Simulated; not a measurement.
# Phonon-limited resistivity of Pa (I4/mmm), part 2 of 4

How good a conductor is Pa (I4/mmm) when only phonons scatter, and how much computing does the answer need?

DFT PBEsol, scalar-relativistic, plane waves, PAW.

So far. Step 2 (Relaxation): The largest force is now zero by symmetry and the largest stress component 6.2 GPa. Step 3 (Tight relaxation): The largest force is now zero by symmetry and the largest stress component 6.2 GPa; the volume is held.

## (4) Phonons: q 2×2×2, k 6×6×6

Couplings are defined for a stable lattice alone, so phonons come first.

File input.yaml:

```yaml
crystal:
  lattice:
    - [-1.9761025206, 1.9761025206, 1.5967879086]
    - [1.9761025206, -1.9761025206, 1.5967879086]
    - [1.9761025206, 1.9761025206, -1.5967879086]
  atoms:
    - { symbol: Pa, position: [0.0, 0.0, 0.0] }
kpoints:
  mp_grid: { grid: [6, 6, 6] }
hamiltonian:
  xc: pbesol
scf:
  occupations: { method: methfessel_paxton, width: 0.2 }
output:
  eigenvalues: true
phonons:
  method: dfpt
  qmesh: [2, 2, 2]
  temperatures: { t_max: 400, t_step: 50 }
  qpath:
    path:
      - [[0.0, 0.0, 0.0], [0.0, 0.0, 0.5], [-0.5, 0.5, 0.5], [0.0, 0.0, 0.0], [0.41323585, 0.41323585, -0.41323585]]
      - [[-0.41323585, 0.58676415, 0.41323585], [-0.5, 0.5, 0.5]]
      - [[0.0, 0.0, 0.5], [0.25, 0.25, 0.25], [0.0, 0.5, 0.0], [0.0, 0.0, 0.0]]
    npoints: 10
```

Started as:

```sh
$ dft run input.yaml --threads 4 --pin off --max-ram 10240MiB --backend cpu --events-out ev --progress --plain --runs-dir out
```

Numbers of over 12 decimals in the logs are rounded to 6 here.

The log of the run:

```text
[...]
Crystal: 1 atoms, lattice volume = 24.942 Å³
Basis set: ecut = 420 eV, 513 PW (Γ), exchange–correlation on 48×48×48 points (8 copies of the dense FFT grid, shifted against one another)
Bands: 16, of which v1, the nominal top of the filled ones, is band 7 counted from 1 (6 counted from 0)
Symmetry: 16 space group operations
k-points: 30 of 216
[...]
SCF iter   1: F=—  HF=-13466.951680 eV  |F-HF|=—  |Δ(HF+E_count)|=         —  Δρ=1.39e-2  dr2=2.37e-2  ethr=1.77e-3  ⟨swp⟩=5.3  Hψ=2517  notcnv=0
[...]
SCF iter   8: F=-13466.951906 eV  HF=-13466.951906 eV  |F-HF|=5.46e-12  |Δ(HF+E_count)|=  3.27e-11  S|Δr|=    0.00e0  Δρ=2.38e-8  dr2=6.49e-14  ethr=1.00e-12  ⟨swp⟩=8.9  Hψ=1943  notcnv=0
SCF 1 converged in 8 iterations: F = -13466.951906 eV  dr2 = 6.49e-14
[...]
NSCF: frozen V_eff on 30 k-points
[...]
DFPT response loops at q = (0, 0, 0) (fractional): preconditioner auto → Kerker (q_TF=auto, 2.448 Å⁻¹) (partly filled bands, converged f_vac=0.000); β = 1.00, the filter's whole step (`scf.mixing.beta` (0.50) is not read by the response loops under this deck's `scf.mixing.preconditioner`; to damp them name `kerker` or `kerker_dos`, under which they read `scf.mixing.beta`, and type it under 1.00, their step now; both keys bind the ground state too); Broyden in place of MSR1
[...]
SCF converged after 8 iterations
Stability not checked: this state was not tested for a lower state beside it, because cold or Methfessel-Paxton smearing, or corrected tetrahedra, fill the levels in a way that the test cannot read (fill_not_monotonic; see scf.lower_state_search)
Free energy (F): -13466.951906 eV
[...]
Internal energy: -13466.950157 eV  (E = F + TS)
E sigma→0 (E₀):  -13466.951469 eV
Entropy (-TS):   -0.001749 eV (-1.749 meV/atom)
Fermi energy:    19.907504 eV
[...]
--- Band table (eV; the first three rows and the last of 30) ---
  k-point 0: bands = [... 3 lower, 3.8915, 15.2869, 19.5377, 19.5377, 19.6270, 20.5464, 21.6804, 21.6804, ... 5 higher]
  k-point 1: bands = [... 3 lower, 3.6837, 16.4776, 19.2731, 19.4987, 20.3935, 20.6577, 21.6780, 21.7042, ... 5 higher]
  k-point 2: bands = [... 3 lower, 3.5061, 17.0179, 19.4312, 19.9540, 20.9858, 21.1338, 21.1844, 21.8646, ... 5 higher]
  k-point 29: bands = [... 3 lower, 2.2726, 15.8950, 16.6814, 20.4249, 20.9848, 20.9848, 21.3313, 22.0881, ... 5 higher]
--- Phonons (Γ-DFPT): 2 representative perturbations + reference (Σ response iterations 4) ---
  ASR residual: 7.305e-5 → 0.000e0 eV/Å²; symmetrization residual: 2.056e-13 eV/Å²
  ASR residual per site (eV/Å²): 7.30e-5
  Γ frequencies (cm⁻¹): 0.00 0.00 0.00
--- Phonons (arbitrary-q DFPT): 4 irreducible q on the 2×2×2 mesh ---
  q = [0.0000, 0.0000, 0.0000] (star 1, of the zone-centre solve; hermiticity 1.55e-9, symmetrization 2.17e-9): -0.00 -0.00 0.00
  q = [0.0000, 0.0000, -0.5000] (star 2, 2 solved perturbations in 114 linear systems a pass and spin channel, the states on 68 of 216 k-point pairs; hermiticity 2.67e-14, symmetrization 4.50e-14): 25.88 77.47 116.56
  q = [0.0000, -0.5000, 0.0000] (star 4, 3 solved perturbations on 68 of 216 k-point pairs; hermiticity 3.49e-7, symmetrization 4.63e-14): 78.79 83.62 142.19
[...]
sum rule: each row above includes the acoustic sum rule's correction from the zone centre's row sums; it moved no ω² by more than (0.29 cm⁻¹)²
  mesh force constants: q→R imaginary residual 0.00e0; ASR residual 7.305e-5 → 0.000e0 eV/Å²; symmetrization residual 2.665e-15 eV/Å²
  interpolated dispersion: 83 rows × 3 modes
  density of states and harmonic sums: on the 26×26×22 q-mesh, interpolated from the force constants of a 2×2×2 supercell (no non-analytic term)
  largest difference from the sums on the solved wave vectors: F 1.84e-2 eV, S 7.82e-5 and C_V 3.23e-5 eV/K
  zero-point energy: 0.016529 eV/cell   skipped modes (ω ≤ 0): 3   left out of the sums: 6.72e-5 of the cell's modes: C_V's classical limit lies that fraction below 3 k_B per atom; for a crystal, a wire or a layer, F and S can be off by more, and a phonons.interpolated_qmesh denser along its periods is the remedy for the sampling
```

Wall time 4.3 s (4 threads of Intel Xeon Platinum 8488C (Sapphire Rapids), shared host); peak memory 0.5 GiB; 14 s of CPU time.

This step gave:

- zero point energy: 0.01653 eV/cell
- share of imaginary modes in the plain interpolation between solved wavevectors: 0
- highest frequency, solved or plainly interpolated: 142.2 cm⁻¹
- Debye temperature (second moment): 173 K

Solved on the 2×2×2 mesh alone; all other wavevectors are interpolated. Phonon branches along the path, in cm⁻¹:

```tsv
point	branch 1	branch 2	branch 3
Γ	0	0	0
halfway	18	55	82
X	26	78	117
halfway	76	94	110
M	104	104	107
halfway	67	77	90
Γ	0	0	0
halfway	75	75	122
Z	102	102	117
jump to Z0	102	102	117
halfway	104	104	110
M	104	104	107
jump to X	26	78	117
halfway	59	108	112
P	94	94	132
halfway	87	88	138
N	79	84	142
halfway	56	59	100
Γ	0	0	0
```

The phonon branches as a text plot (rows in cm⁻¹; labels by their first letter):

```
    139 |                                             ****
    133 |                              ***         ***    *
    127 |                                 *       *        *
    121 |                             *
    116 |      ****                        *  ****          *
    110 |     *    **  *             *      **   *
    104 |            ******                ***    *
     98 |           **   ***             **     *  *
     92 |    *     *      * *           *      *    **
     86 |         * *      *        *  *           *  ***    *
     80 |   *   **         * *                *   *    ****
     74 |     **   *        *         *                   **
     68 |  *                *                    *         **
     62 |    *               **    * *                      * *
     56 |   *                *
     50 |         *           *     *           *            *
     44 |  *                   *               *             * *
     39 | *      *            *                               *
     33 |       *              *  **
     27 | *   **               *              *                *
     21 |*  **                  *                               *
     15 |* *                    * *                             *
      9 | *
      3 |*                       *
         Γ      X      M         Γ        Z|M|X    P    N       Γ
```

Lowest modes at the softest wavevector of the mesh. Modes at q = (0.000, 0.000, 0.500):

```tsv
mode	frequency (cm⁻¹)
1	25.9
2	77.5
3	116.6
```

Displacements in mode 1 (25.9 cm⁻¹), the largest set to 1, in the home cell:
```
Pa1  1.00 -1.00  0.00
```

Displacements in mode 3 (116.6 cm⁻¹), the largest set to 1, in the home cell:
```
Pa1 1.00 1.00 0.00
```

Among the solved wavevectors the lowest mode, translations apart, is 25.9 cm⁻¹, so these are real on this k mesh.

## (5) Resistivity: q 2×2×2, k 6×6×6, scattering 12×12×12

The cheapest meshes give a first estimate and the cost of a run.

input.yaml: that of step 4 with these lines changed.

```diff
@@ -25 +25,6 @@
     npoints: 10
+  electrical_resistivity:
+    mesh: [12, 12, 12]
+    temperatures: [20.0, 50.0, 80.0, 100.0, 150.0, 200.0, 273.0, 300.0, 400.0]
+  superconductivity: { mesh: [12, 12, 12], eliashberg_equations: false }
+  electron_occupations: "off"
```

The log of the run:

```text
[...]
Crystal: 1 atoms, lattice volume = 24.942 Å³
Basis set: ecut = 420 eV, 513 PW (Γ), exchange–correlation on 48×48×48 points (8 copies of the dense FFT grid, shifted against one another)
Bands: 16, of which v1, the nominal top of the filled ones, is band 7 counted from 1 (6 counted from 0)
Symmetry: 16 space group operations
k-points: 30 of 216
[...]
SCF iter   1: F=—  HF=-13466.951680 eV  |F-HF|=—  |Δ(HF+E_count)|=         —  Δρ=1.39e-2  dr2=2.37e-2  ethr=1.77e-3  ⟨swp⟩=5.3  Hψ=2517  notcnv=0
[...]
SCF iter   8: F=-13466.951906 eV  HF=-13466.951906 eV  |F-HF|=5.46e-12  |Δ(HF+E_count)|=  3.27e-11  S|Δr|=    0.00e0  Δρ=2.38e-8  dr2=6.49e-14  ethr=1.00e-12  ⟨swp⟩=8.9  Hψ=1943  notcnv=0
SCF 1 converged in 8 iterations: F = -13466.951906 eV  dr2 = 6.49e-14
[...]
SCF iter   1: F=—  HF=-13466.951680 eV  |F-HF|=—  |Δ(HF+E_count)|=         —  Δρ=1.39e-2  dr2=2.37e-2  ethr=1.77e-3  ⟨swp⟩=5.3  Hψ=2517  notcnv=0
[...]
SCF iter   8: F=-13466.951906 eV  HF=-13466.951906 eV  |F-HF|=3.64e-12  |Δ(HF+E_count)|=  3.27e-11  S|Δr|=    0.00e0  Δρ=2.57e-8  dr2=7.77e-14  ethr=1.00e-12  ⟨swp⟩=2.5  Hψ=818  notcnv=0
SCF 2 converged in 8 iterations: F = -13466.951906 eV  dr2 = 7.77e-14
[...]
SCF converged after 8 iterations
[...]
Free energy (F): -13466.951906 eV
[...]
Internal energy: -13466.950157 eV  (E = F + TS)
E sigma→0 (E₀):  -13466.951469 eV
Entropy (-TS):   -0.001749 eV (-1.749 meV/atom)
Fermi energy:    19.907504 eV
[...]
--- Band table (eV; the first three rows and the last of 30) ---
  k-point 0: bands = [... 3 lower, 3.8915, 15.2869, 19.5377, 19.5377, 19.6270, 20.5464, 21.6804, 21.6804, ... 5 higher]
  k-point 1: bands = [... 3 lower, 3.6837, 16.4776, 19.2731, 19.4987, 20.3935, 20.6577, 21.6780, 21.7042, ... 5 higher]
  k-point 2: bands = [... 3 lower, 3.5061, 17.0179, 19.4312, 19.9540, 20.9858, 21.1338, 21.1844, 21.8646, ... 5 higher]
  k-point 29: bands = [... 3 lower, 2.2726, 15.8950, 16.6814, 20.4249, 20.9848, 20.9848, 21.3313, 22.0881, ... 5 higher]
[...]
ASR residual: 1.246e-5 → 0.000e0 eV/Å²; symmetrization residual: 2.056e-13 eV/Å²
  ASR residual per site (eV/Å²): 1.25e-5
  Γ frequencies (cm⁻¹): 0.00 0.00 0.00
--- Phonons (arbitrary-q DFPT): 4 irreducible q on the 2×2×2 mesh ---
[...]
interpolated dispersion: 83 rows × 3 modes
[...]
--- Electrical resistivity: potentials and phonons of a 2×2×2 supercell ---
  scattering by harmonic phonons alone, with no dipole-dipole term; scattering by other electrons, impurities, surfaces and spin disorder is left out, and so is spin–orbit coupling
  the resistivity is that of a variational response, whose dependence on the energy is improved iteratively
  at the Fermi level of each mesh (of a tensor a third of its trace):
           mesh   spin    states/(eV spin)  plasma energy (eV)         λ      λ_tr    ħω_log (meV)
       12×12×12                     1.2800              8.0465    0.5704    0.4947           9.121
          6×6×6                     0.9343              5.9735    0.5335    0.5345           8.052
          3×3×3                     2.1986              5.8768    0.5176    1.0178           7.931
  resistivity on the deck's mesh, µΩ·cm:
     T (K)       trace/3  mesh converged            xx            yy            zz    lowest order   relaxation time
     20.00     7.7183e-2              no     9.0243e-2     9.0243e-2     5.1062e-2       1.1908e-1         8.7774e-2
     50.00     8.7346e-1              no      1.0011e0      1.0011e0     6.1808e-1        1.0208e0          1.0001e0
     80.00      1.8992e0              no      2.1712e0      2.1712e0      1.3551e0        2.0995e0          2.1992e0
    100.00      2.5615e0              no      2.9267e0      2.9267e0      1.8310e0        2.8010e0          2.9724e0
    150.00      4.1472e0              no      4.7381e0      4.7381e0      2.9655e0        4.4978e0          4.8193e0
    200.00      5.6852e0              no      6.4996e0      6.4996e0      4.0563e0        6.1553e0          6.6067e0
    273.00      7.9004e0              no      9.0457e0      9.0457e0      5.6099e0        8.5495e0          9.1778e0
    300.00      8.7155e0              no      9.9847e0      9.9847e0      6.1771e0        9.4318e0          1.0123e1
    400.00      1.1730e1              no      1.3465e1      1.3465e1      8.2605e0        1.2697e1          1.3617e1
  mean free path at 20 K (of a tensor a third of its trace): 819 nm by what each carries, 560 by the Fermi surface alone
[...]
Hall coefficient in a weak field at 400 K (a third of the trace): (none: it, or that of a finer mesh, parts from a neighbouring mesh's by over half of the finer one's) (as a tensor it moves by 59.3 % between the two finest meshes); by each state's relaxation time: 4.956e-12 m³/C; by a constant relaxation time: 2.197e-11 m³/C
  the resistivity times a path that all electrons share, by the Fermi surface of the deck's mesh alone (a third of the trace): 4.036e-16 Ω·m²
  not converged in the mesh (λ; λ_tr; the resistivity at 20 K by 249.07 %; the resistivity at 50 K by 173.27 %; the resistivity at 80 K by 163.59 %; the resistivity at 100 K by 161.64 %; the resistivity at 150 K by 160.01 %; the resistivity at 200 K by 159.66 %; the resistivity at 273 K by 159.81 %; the resistivity at 300 K by 159.91 %; the resistivity at 400 K by 159.70 %): between neighbouring meshes, the two fines [...]
  vibrations of 8 cells: unjudged by the run; compare a larger repeat
  the changes of the potential over all sites missed a rigid shift's by 0.00 % (the site terms' by 0.00 %)
  between the force constants' wavevectors the phonons are obtained by Fourier interpolation alone: phonons.electron_occupations is off
--- Superconductivity: potentials and phonons of a 2×2×2 supercell ---
  pairing by harmonic phonons, in the closed forms alone; spin fluctuations are left out, and so is spin–orbit coupling
           mesh         λ    ħω_log (meV)  μ* declared at (meV)
       12×12×12    0.5704           9.121               10.743
          6×6×6    0.5335           8.052               10.298
          3×3×3    0.5176           7.931               10.529
  λ by the species' shares of the modes' patterns: Pa 0.5704
  transition temperature on the deck's mesh (K), isotropic and anisotropic, restricted to the Fermi surface (FSR) and over the full bandwidth (FBW), and the last with the density of states resolved in a narrower window:
        μ*   McMillan   Allen–Dynes      iso. FSR      iso. FBW    aniso. FSR    aniso. FBW  narrow window
      0.08      2.574         2.651             -             -             -             -              -
      0.10      2.066         2.122             -             -             -             -              -
      0.12      1.610         1.650             -             -             -             -              -
      0.13      1.404         1.437             -             -             -             -              -
      0.14      1.212         1.239             -             -             -             -              -
      0.16      0.873         0.891             -             -             -             -              -
      0.20      0.379         0.386             -             -             -             -              -
  not judged without the Eliashberg equations: between neighbouring meshes, the two finest first, λ moves by 6.47 % and 2.98 %
  vibrations of 8 cells: unjudged by the run; compare a larger repeat
[...]
```

Run time: 58 s. Hardware: 4 threads; peak memory 0.75 GiB.

This step gave:

```
resistivity at 300 K                 : 8.715 μΩ cm, mean of the axes
coupling constant λ                  : 0.5704
density of states at the Fermi level : 1.28 states/eV a spin and cell
log mean phonon energy ħω_log        : 9.121 meV
transport coupling constant λ_tr     : 0.5204, 0.5204, 0.4434 (xx, yy, zz)
Drude plasma energy                  : 7.648, 7.648, 8.79 eV (xx, yy, zz)
resistivity times mean free path     : 4.068, 4.068, 3.973 × 10⁻¹⁶ Ω m² (xx, yy, zz)
second-moment phonon energy ħω₂      : 10.74 meV
coupling λ by branch                 : 0.269, 0.141, 0.16 (branches by rank of frequency)
```

Some points of the scattering mesh along the symmetry lines, up to three branches each (those of largest λ), at most 39 rows; the frequencies are those of the scattering step, which can differ from the solved and plainly interpolated ones; single rows converge slowly. Mode couplings:

```tsv
q1	q2	q3	branch	ħω (meV)	λ_q	half width (meV)
0	0	0.0833	1	0.83	1.83	0.00507
0	0	0.0833	2	2.49	0.108	0.00267
0	0	0.0833	3	3.74	0.306	0.0172
0	0	0.25	1	2.27	1.87	0.0387
0	0	0.25	2	6.79	0.0879	0.0163
0	0	0.25	3	10.22	0.22	0.0926
0	0	0.3333	1	2.78	1.1	0.0341
0	0	0.3333	2	8.32	0.0936	0.026
0	0	0.3333	3	12.52	0.174	0.11
0	0	0.5	1	3.21	1.02	0.0421
0	0	0.5	2	9.6	0.0707	0.0262
0	0	0.5	3	14.45	0.137	0.115
-0.0833	0.0833	0.5	1	4.55	0.535	0.0446
-0.0833	0.0833	0.5	2	9.9	0.104	0.0411
-0.0833	0.0833	0.5	3	14.35	0.174	0.144
-0.25	0.25	0.5	1	9.39	0.277	0.0983
-0.25	0.25	0.5	2	11.6	0.142	0.0767
-0.25	0.25	0.5	3	13.69	0.348	0.262
-0.3333	0.3333	0.5	1	11.27	0.281	0.144
-0.3333	0.3333	0.5	2	12.48	0.134	0.0836
-0.3333	0.3333	0.5	3	13.29	0.396	0.281
-0.5	0.5	0.5	1	12.88	0.293	0.195
-0.5	0.5	0.5	2	12.88	0.293	0.195
-0.5	0.5	0.5	3	13.3	0.159	0.113
-0.4167	0.4167	0.4167	1	12.3	0.298	0.181
-0.4167	0.4167	0.4167	2	12.85	0.305	0.202
-0.4167	0.4167	0.4167	3	12.86	0.104	0.0692
-0.25	0.25	0.25	1	8.28	0.377	0.104
-0.25	0.25	0.25	2	9.5	0.0877	0.0319
-0.25	0.25	0.25	3	11.13	0.357	0.178
-0.1667	0.1667	0.1667	1	5.54	0.187	0.0231
-0.1667	0.1667	0.1667	2	6.76	0.0613	0.0112
-0.1667	0.1667	0.1667	3	8.5	0.315	0.0916
-0.5	0.5	0.5	1	12.88	0.293	0.195
-0.5	0.5	0.5	2	12.88	0.293	0.195
-0.5	0.5	0.5	3	13.3	0.159	0.113
0	0	0.5	1	3.21	1.02	0.0421
0	0	0.5	2	9.6	0.0707	0.0262
0	0	0.5	3	14.45	0.137	0.115
```

By its own test the run is not converged in the mesh. λ = 0.570 and 8.71 μΩ cm at 300 K. The run's own test puts 160 % between its two finest meshes on the component of the resistivity at 300 K that moves most, so it is not converged.

[end of part 2 of 4]

[Logs are printed without paths, hosts, clocks, repeated set-up lines and the standing remarks that a program may print on its own settings, such as how far it seeks lower states.]

[Hosts, paths, dates, database ids (printed as entryN), source tags and the programs' standing remarks are cut or masked in the printed files.]
